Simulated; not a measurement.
**V2NF2 MXene monolayer in a perpendicular field**

Wanted: the out-of-plane response of the V2NF2 MXene monolayer. A positive field points along +c.

Method: plane-wave DFT, PBE+U-D3(BJ), built-in PAW (set soft_1); PAW set soft_1, in the first sound run; inputs show where later runs differ.

Report form: the programs' logs are mostly left out.

In doubt: warnings of the run leave room for a lower electronic state, so energies may not be the lowest and differences between runs may mislead.

## Step 1: Starting point

The cell holds 5 atoms: 2 F, 2 V and 1 N. Its edges and angles: a = 2.941 Å, b = 2.941 Å, c = 39.427 Å, α = 90.0°, β = 90.0°, γ = 120.0°. Vacuum lies along c.

## Step 2: Relaxing the slab

The starting cell is a guess, so the in-plane lattice and the atoms are relaxed first, with the slab cut off from its images along the normal.

Contents of input.yaml:

```yaml
crystal:
  lattice:
    - [2.940652, 0.0, 0.0]
    - [-1.470326, 2.5466793357, 0.0]
    - [0.0, 0.0, 39.4267338156]
  atoms:
    - { symbol: F, position: [0.3333333333, 0.6666666667, 0.4463976165] }
    - { symbol: V, position: [0.6666666667, 0.3333333333, 0.4705706554], spin: 2.0 }
    - { symbol: "N", position: [0.0, 0.0, 0.5] }
    - { symbol: V, position: [0.3333333333, 0.6666666667, 0.5294293446], spin: 2.0 }
    - { symbol: F, position: [0.6666666667, 0.3333333333, 0.5536023835] }
  periodic: [true, true, false]
magnetization:
  spin_polarized: true
kpoints:
  mp_grid: { grid: [12, 12, 1] }
hamiltonian:
  xc: pbe
  dispersion: d3bj
  hubbard: { sites: [{ species: V, l: d, u_eff: 2.0 }] }
  pseudopotentials: { kind: paw, paw: { folder: soft_1 } }
scf:
  occupations: { method: fermi_dirac, width: 0.05 }
  convergence: { dr2_threshold: 1.0e-09 }
relax:
  f_tol: 0.004
  max_steps: 90
  cell: {}
output:
  write_potential: true
  write_density: true
  volumetric_format: npy
```

Command:

```
> dft run input.yaml --threads 4 --pin off --max-ram 6144MiB --backend cpu --events-out ev --progress --plain --runs-dir out
```

It took 3.9 min on 4 threads of Arm Neoverse V1, shared host; peak memory 2.3 GiB; 15 min of CPU time.

Step by step:

| step | energy less that of the first step (eV) | largest force component (eV/Å) | volume (Å³) |
| --- | --- | --- | --- |
| 1 | 0.0000 | 3.0189 | 295.26 |
| 2 | -0.7819 | 1.4976 | 309.36 |
| 3 | -0.9728 | 0.9395 | 319.13 |
| 4 | -1.0551 | 0.1248 | 327.54 |
| 5 | -1.0612 | 0.0113 | 334.11 |
| 6 | -1.0616 | 0.0042 | 333.47 |
| 7 | -1.0616 | 0.0003 | 333.54 |
| 8* | -1.1135 | 0.0056 | 333.54 |
| 9 | -1.1154 | 0.0092 | 337.33 |
| 10 | -1.1151 | 0.0004 | 338.01 |
| 11* | -1.1176 | 0.0006 | 338.01 |
| 11* | -1.1176 | 0.0006 | 338.01 |

Relaxation steps marked * repeat the geometry before them on a plane-wave basis chosen anew for their cell, so energy and pressure can jump there.

| cell as run | before | after | change |
| --- | --- | --- | --- |
| a (Å) | 2.941 | 3.146 | +7.0 % |
| b (Å) | 2.941 | 3.146 | +7.0 % |

The atoms that moved most (Å, along periodic axes as changes of fractional coordinates times the final cell, across vacuum about the mean position):

| atom | dx | dy | dz | length |
| --- | --- | --- | --- | --- |
| F1 | 0.000 | 0.000 | -0.101 | 0.101 |
| F5 | 0.000 | 0.000 | 0.101 | 0.101 |
| V4 | 0.000 | 0.000 | -0.045 | 0.045 |
| V2 | 0.000 | 0.000 | 0.045 | 0.045 |

Final coordinates:

```xyz
5
Lattice="3.1463 0.0000 0.0000 -1.5732 2.7248 0.0000 0.0000 0.0000 39.4267" Properties=species:S:1:pos:R:3
F     0.0000    1.8165   17.4991
V     1.5732    0.9083   18.5981
N     0.0000    0.0000   19.7134
V     0.0000    1.8165   20.8287
F     1.5732    0.9083   21.9276
```

This step gave:

```yaml
energy_at_zero_smearing: -7826.7795 eV
total_moment: 5.000 μB
site_moments: 0.02570, 2.000, -0.1633, 2.000, 0.02570 μB
```

Site moment by atom:

| atom | site moment (μB) |
| --- | --- |
| F1 | 0.03 |
| V2 | 2.00 |
| N3 | -0.16 |
| V4 | 2.00 |
| F5 | 0.03 |

The lattice constant a goes from 2.941 to 3.146 Å.

## Step 3: Atoms held, field 0

A sawtooth potential applies the field, turning back in the middle of the vacuum. With the dipole correction the typed value is the field outside the slab. The induced dipole is small, so the SCF threshold is tight.

The cell differs from the one that the last finished run ended in (c 39.427 → 22.429 Å).

Contents of input.yaml:

```yaml
crystal:
  lattice:
    - [3.1463292051, 0.0, 0.0]
    - [-1.5731646026, 2.7248010203, 0.0]
    - [0.0, 0.0, 22.42850794]
  atoms:
    - { symbol: F, position: [0.3333333333, 0.6666666667, 0.4012750212], spin: 0.03 }
    - { symbol: V, position: [0.6666666667, 0.3333333333, 0.4502730828], spin: 2.0 }
    - { symbol: "N", position: [0.0, 0.0, 0.5], spin: -0.16 }
    - { symbol: V, position: [0.3333333333, 0.6666666667, 0.5497269172], spin: 2.0 }
    - { symbol: F, position: [0.6666666667, 0.3333333333, 0.5987249788], spin: 0.03 }
magnetization:
  spin_polarized: true
kpoints:
  mp_grid: { grid: [18, 18, 1] }
  band_path:
    path: [[0, 0, 0], [0.5, 0, 0], [0.33333333, 0.33333333, 0], [0, 0, 0]]
    npoints: 16
hamiltonian:
  xc: pbe
  dispersion: d3bj
  hubbard: { sites: [{ species: V, l: d, u_eff: 2.0 }] }
  pseudopotentials: { kind: paw, paw: { folder: soft_1 } }
scf:
  occupations: { method: fermi_dirac, width: 0.05 }
  convergence: { dr2_threshold: 1.0e-10 }
efield:
  axis: 3
  dipole_correction: true
  ramp_position: 0.97
  ramp_width: 0.06
  amplitude: 0
output:
  dos: { projected: true, e_range: [-6, 5] }
  bader: true
  write_potential: true
  write_density: true
  volumetric_format: npy
  elf: true
```

The job ended after 3 min (4 threads; peak memory 2.3 GiB; 12 min of CPU time).

Numbers from this step:

- energy at zero smearing: -7826.7805 eV
- dipole along the normal: -5.70e-7 e·Å
- gap along the path: 0.199 eV
- ionisation energy, upper face: 4.894 eV
- electron affinity, upper face: 4.695 eV
- gap, the smaller of path and mesh: 0.199 eV

Running mean over a fixed 2.5 Å (it still follows the layers) of the planar mean; the ramp of the sawtooth is left out. Table of electron's electrostatic potential energy less the Fermi level by z:

| z (Å) | electron's electrostatic potential energy less the Fermi level (eV) |
| --- | --- |
| 2.99 | 4.80 |
| 3.44 | 4.80 |
| 3.89 | 4.80 |
| 4.34 | 4.80 |
| 4.78 | 4.80 |
| 5.23 | 4.80 |
| 5.68 | 4.80 |
| 6.13 | 4.80 |
| 6.58 | 4.78 |
| 7.03 | 4.67 |
| 7.48 | 3.85 |
| 7.92 | 1.98 |
| 8.37 | -0.450 |
| 8.82 | -3.32 |
| 9.27 | -6.16 |
| 9.72 | -8.41 |
| 10.17 | -9.52 |
| 10.62 | -9.93 |
| 11.06 | -10.2 |
| 11.36 | -10.2 |
| 11.81 | -9.93 |
| 12.26 | -9.52 |
| 12.71 | -8.41 |
| 13.16 | -6.16 |
| 13.61 | -3.32 |
| 14.06 | -0.450 |
| 14.50 | 1.98 |
| 14.95 | 3.85 |
| 15.40 | 4.67 |
| 15.85 | 4.78 |
| 16.30 | 4.80 |
| 16.75 | 4.80 |
| 17.20 | 4.80 |
| 17.64 | 4.80 |
| 18.09 | 4.80 |
| 18.54 | 4.80 |
| 18.99 | 4.80 |
| 19.44 | 4.80 |

The density of states has structure finer than the step of the table below, so its rows give means over 0.2 eV, whole bins alone (the curve runs from -6 to 2.08 eV). Peaks (eV: height): total -4.21: 10.7, -4.15: 13.2, -3.82: 9.72, -0.65: 12.9, -0.32: 10.9, -0.21: 9.94, 0.18: 16.0; up -5.15: 8.60, -4.21: 9.59, -4.15: 12.1, -0.65: 12.9, -0.32: 10.9, -0.21: 9.94, 0.18: 16.0; down -4.70: 3.23, -3.82: 9.28, -3.68: 5.77, 1.80: 1.53.

Density of states against energy, zero at the Fermi level of the run, which the smearing sets inside the gap; means over each step; values in states/eV a cell:

| energy (eV) | total | up | down |
| --- | --- | --- | --- |
| -5.4 | 0 | 0 | 0 |
| -5.2 | 2.64 | 2.64 | 0 |
| -5.0 | 2.09 | 2.09 | 0 |
| -4.8 | 2.55 | 1.11 | 1.45 |
| -4.6 | 2.81 | 0.995 | 1.82 |
| -4.4 | 2.32 | 1.13 | 1.19 |
| -4.2 | 6.24 | 5.12 | 1.12 |
| -4.0 | 3.73 | 2.19 | 1.55 |
| -3.8 | 6.27 | 0.463 | 5.80 |
| -3.6 | 1.78 | 0.149 | 1.63 |
| -3.4 | 0.618 | 0 | 0.618 |
| -3.2 | 0 | 0 | 0 |
| -3.0 | 0 | 0 | 0 |
| -2.8 | 0.279 | 0.279 | 0 |
| -2.6 | 0.664 | 0.664 | 0 |
| -2.4 | 0.803 | 0.803 | 0 |
| -2.2 | 0.995 | 0.995 | 0 |
| -2.0 | 1.69 | 1.69 | 0 |
| -1.8 | 1.09 | 1.09 | 0 |
| -1.6 | 0.985 | 0.985 | 0 |
| -1.4 | 1.06 | 1.06 | 0 |
| -1.2 | 1.45 | 1.45 | 0 |
| -1.0 | 1.59 | 1.59 | 0 |
| -0.8 | 2.50 | 2.50 | 0 |
| -0.6 | 2.74 | 2.74 | 0 |
| -0.4 | 4.89 | 4.89 | 0 |
| -0.2 | 5.20 | 5.20 | 0 |
| 0.0 | 0.227 | 0.227 | 0 |
| 0.2 | 5.27 | 5.27 | 0 |
| 0.4 | 0 | 0 | 0 |
| 0.6 | 0 | 0 | 0 |
| 0.8 | 0.0548 | 0 | 0.0548 |
| 1.0 | 0.611 | 0 | 0.611 |
| 1.2 | 0.675 | 0 | 0.675 |
| 1.4 | 0.738 | 0 | 0.738 |
| 1.6 | 2.78 | 1.94 | 0.843 |
| 1.8 | 2.82 | 1.70 | 1.12 |

Projected DOS per atom over height of the atomic layer and energy from the Fermi level. Layers: F V N V F from below.

Values in states/eV, 22 rows by 5 columns, each cell a mean:
```
0.08 1.30 0.04 1.30 0.08
0.06 0.88 0.02 0.88 0.06
0.01 0.31 0.01 0.31 0.01
0.00 0.08 0.00 0.08 0.00
0.00 0.08 0.05 0.08 0.00
0.04 1.12 0.52 1.12 0.04
0.07 2.30 0.23 2.30 0.07
0.03 1.06 0.12 1.06 0.03
0.03 0.72 0.11 0.72 0.03
0.03 0.46 0.08 0.46 0.03
0.04 0.46 0.04 0.46 0.04
0.05 0.57 0.04 0.57 0.05
0.04 0.31 0.02 0.31 0.04
0.01 0.07 0.00 0.07 0.01
0.01 0.02 0.14 0.02 0.01
0.20 0.23 1.71 0.23 0.20
0.35 0.59 3.07 0.59 0.35
0.18 0.49 2.06 0.49 0.18
0.27 0.30 1.50 0.30 0.27
0.42 0.26 0.97 0.26 0.42
0.00 0.00 0.01 0.00 0.00
0.00 0.00 0.00 0.00 0.00
```
Columns: height of the atomic layer (Å) from 9 to 13.4; rows upwards: energy from the Fermi level (eV) from -5.96 to 2.05.

Projected DOS per atom, spin up over height of the atomic layer and energy from the Fermi level. Layers: F V N V F from below.

Ten even steps from '_' (0.00 states/eV) to '@' (2.30 states/eV), each cell a mean:
```
__--__--__
__::__::__
__________
__________
__________
__==::==__
__@@__@@__
__==__==__
__--__--__
__..__..__
__::__::__
__::__::__
__..__..__
__________
__________
__________
....==....
__..++..__
____::____
....==....
__________
__________
```
Columns: height of the atomic layer (Å) from 9 to 13.4; rows upwards: energy from the Fermi level (eV) from -5.96 to 2.05.

Projected DOS per atom, spin down over height of the atomic layer and energy from the Fermi level. Layers: F V N V F from below.

Ten even steps from '0' (0.00 states/eV) to '9' (1.97 states/eV), each cell a mean:
```
02020
01010
01010
00000
00000
00000
00000
00000
00000
00000
00000
00000
00000
00000
00000
01810
01910
00400
10401
00000
00000
00000
```
Columns: height of the atomic layer (Å) from 9 to 13.4; rows upwards: energy from the Fermi level (eV) from -5.96 to 2.05.

Deep bands are left out, so band numbers here count from the lowest band kept and differ from the log's. Electronic bands along the path, in eV, zero at the Fermi level of the run, which the smearing sets inside the gap; # counts the bands kept:

| point | up #12 | up #13 | up #14 | up #15 | down #10 | down #11 | down #12 | down #13 |
| --- | --- | --- | --- | --- | --- | --- | --- | --- |
| Γ | -1.36 | -0.46 | -0.46 | 0.11 | 2.07 | 2.07 | 2.63 | 2.96 |
| halfway | -0.85 | -0.37 | -0.25 | 0.19 | 1.45 | 2.82 | 2.82 | 2.95 |
| M | -0.64 | -0.41 | -0.24 | 0.18 | 0.87 | 3.34 | 3.40 | 3.59 |
| halfway | -0.82 | -0.30 | -0.17 | 0.19 | 1.46 | 3.13 | 3.16 | 3.48 |
| K | -1.18 | -0.17 | -0.17 | 0.14 | 2.58 | 2.61 | 2.61 | 3.72 |
| halfway | -0.68 | -0.28 | -0.26 | 0.20 | 1.86 | 2.09 | 2.94 | 3.26 |
| Γ | -1.36 | -0.46 | -0.46 | 0.11 | 2.07 | 2.07 | 2.63 | 2.96 |

Spin density in the ca plane at fractional y = 0.333, with atoms of V and F within 0.2 Å of it.

Ten even steps from '0' (0.0 e/Å³) to '9' (2.4 e/Å³), each cell a mean:
```
00000000000000000000110000000000000000000000
00000000000000000002552000000000000000000000
00000000000000000014894100000000000000000000
00000000000000000001451000000000000000000000
00000000000000000000110000000000000000000000
00000000000000000000000000000000000000000000
00000000000000000000000000000000000000000000
00000000000000000000000000000000000000000000
```
Columns run along c (16.0 Å, from fractional 0.12 to 0.83 of the cell), rows up along a (3.1 Å). Atoms in or near the plane, at fractional coordinates: V at (0.45, 0.67), F at (0.60, 0.67).

Electrostatic potential energy in the ca plane at fractional y = 0.333, with atoms of V and F within 0.2 Å of it. With pseudopotentials it is smooth inside the atoms' cores, unlike the true potential.

Ten even steps from '0' (-39 eV) to '9' (5 eV), each cell a mean:
```
99999999999999999999985225788888779999999999
99999999999999999999861000588886104999999999
99999999999999999999850000488984002899999999
99999999999999999999861001688887115999999999
99999999999999999999986335888878889999999999
99999999999999999999988888887667899999999999
99999999999999999999998888887556899999999999
99999999999999999999988778888767899999999999
```
Columns run along c (16.0 Å, from fractional 0.07 to 0.78 of the cell; values clipped at the 3rd and 97th percentile), rows up along a (3.1 Å). Atoms in or near the plane, at fractional coordinates: V at (0.45, 0.67), F at (0.60, 0.67).

Valence density in the ca plane at fractional y = 0.333, with atoms of V and F within 0.2 Å of it. It is the smooth field of the valence electrons, not physical close to the nuclei.

Ten steps, logarithmic in the rise over the least value, from '0' (0 e/Å³) to '9' (14 e/Å³), each cell a mean:
```
00000000000000000000113553222112443100000000
00000000000000000000026886311124786200000000
00000000000000000000137998411125997310000000
00000000000000000000125886311124775200000000
00000000000000000000112443222222332100000000
00000000000000000001222122332332110000000000
00000000000000000001222112333332100000000000
00000000000000000001122222232222111000000000
```
Columns run along c (16.0 Å, from fractional 0.07 to 0.78 of the cell), rows up along a (3.1 Å). Atoms in or near the plane, at fractional coordinates: V at (0.45, 0.67), F at (0.60, 0.67).

The gap is 0.20 eV, with the valence edge 4.89 eV and the conduction edge 4.70 eV under the upper vacuum level.

## Step 4: Atoms held, field 0.03 V/Å

Edit input.yaml of step 3 so:

```diff
@@ -31,6 +31,4 @@
   ramp_width: 0.06
-  amplitude: 0
+  amplitude: 0.03
 output:
-  dos: { projected: true, e_range: [-6, 5] }
-  bader: true
   write_potential: true
@@ -38,2 +36 @@
   volumetric_format: npy
-  elf: true
```

The job ended after 2.8 min (4 threads; peak memory 2.3 GiB).

The dipole is 0.00674 e·Å, and the gap 0.199 eV.

## Step 5: Atoms held, field -0.03 V/Å

Edit input.yaml of step 4 so:

```diff
@@ -31,3 +31,3 @@
   ramp_width: 0.06
-  amplitude: 0.03
+  amplitude: -0.03
 output:
```

It took 2.7 min on 4 threads; peak memory 2.3 GiB; 11 min of CPU time.

The dipole is -0.00674 e·Å, and the gap 0.199 eV.

## Step 6: Atoms held, field 0.15 V/Å

Edit input.yaml of step 5 so:

```diff
@@ -29,5 +29,5 @@
   dipole_correction: true
-  ramp_position: 0.97
-  ramp_width: 0.06
-  amplitude: -0.03
+  ramp_position: 0.9229
+  ramp_width: 0.1543
+  amplitude: 0.15
 output:
```

It took 3 min on 4 threads; peak memory 2.3 GiB.

The dipole is 0.0337 e·Å, and the gap 0.199 eV.

## Step 7: Atoms held, field 0.25 V/Å

Edit input.yaml of step 6 so:

```diff
@@ -31,3 +31,3 @@
   ramp_width: 0.1543
-  amplitude: 0.15
+  amplitude: 0.25
 output:
```

Wall time 2.8 min (4 threads); peak memory 2.3 GiB; 11 min of CPU time.

The dipole is 0.0562 e·Å, and the gap 0.198 eV.

## Step 8: Atoms held, field -0.25 V/Å

Edit input.yaml of step 7 so:

```diff
@@ -31,4 +31,6 @@
   ramp_width: 0.1543
-  amplitude: 0.25
+  amplitude: -0.25
 output:
+  dos: { projected: true, e_range: [-6, 5] }
+  bader: true
   write_potential: true
@@ -36 +38,2 @@
   volumetric_format: npy
+  elf: true
```

The job ended after 3.2 min (4 threads; peak memory 2.3 GiB).

The dipole is -0.0562 e·Å, and the gap 0.198 eV.

## Step 9: Response, atoms held

This step: plane-wave DFT, PBE+U-D3(BJ), built-in PAW (set soft_1); response to a field along the normal, atoms held; PAW set soft_1.

The dipoles give the slope, and the difference of two potentials shows where the field is screened.

This step gave:

```yaml
equivalent_conductor_thickness_p_eps_0ae: 4.743 Å
distance_between_the_outer_atoms: 4.429 Å
```

The dipole of the cell by applied field:

| applied field (V/Å) | dipole of the cell (e·Å) |
| --- | --- |
| -0.250 | -0.0562 |
| -0.030 | -0.00674 |
| 0.000 | -5.7e-7 |
| 0.030 | 0.00674 |
| 0.150 | 0.0337 |
| 0.250 | 0.0562 |

The total moment stays at 5 μB for applied field from -0.25 to 0.25 V/Å.

Local field over the applied field, running mean. From the potentials at -0.03 and 0.03 V/Å; running mean over 2.5 Å. Table of local field over applied field by z:

z (Å), local field over applied field and a bar:
```
      4.5      1.000 ##############################
      5.0      1.000 ##############################
      5.5      0.999 ##############################
      6.0      0.996 ##############################
      6.5      0.985 ##############################
      7.0      0.950 ############################
      7.5      0.866 ##########################
      8.0      0.742 ######################
      8.5      0.591 #################
      9.0      0.435 ############
      9.5      0.285 #######
     10.0      0.171 ###
     10.5      0.100 #
     11.0      0.071 
     11.5      0.073 
     12.0      0.107 #
     12.5      0.185 ####
     13.0      0.305 ########
     13.5      0.457 ############
     14.0      0.613 #################
     14.5      0.762 ######################
     15.0      0.881 ##########################
     15.5      0.957 #############################
     16.0      0.988 ##############################
     16.5      0.997 ##############################
     17.0      0.999 ##############################
     17.5      1.000 ##############################
     18.0      1.000 ##############################
```

(Continued in part 2 of 2.)

[Logs are printed without paths, hosts, clocks, repeated set-up lines and the standing remarks that a program may print on its own settings, such as how far it seeks lower states.]

[Hosts, paths, dates, database ids (printed as entryN), source tags and the programs' standing remarks are cut or masked in the printed files.]

[Maps of the electrostatic potential energy from the program leave out the sawtooth potential of an applied field or a dipole correction, so their vacuum need not be flat; planar profiles and work functions include it.]

[The density of states shown here was stored with 400 of the rows of the run's finer table, so its peaks can read low, often by over a quarter, or be missed, and its means over a window can be off by a tenth or more.]
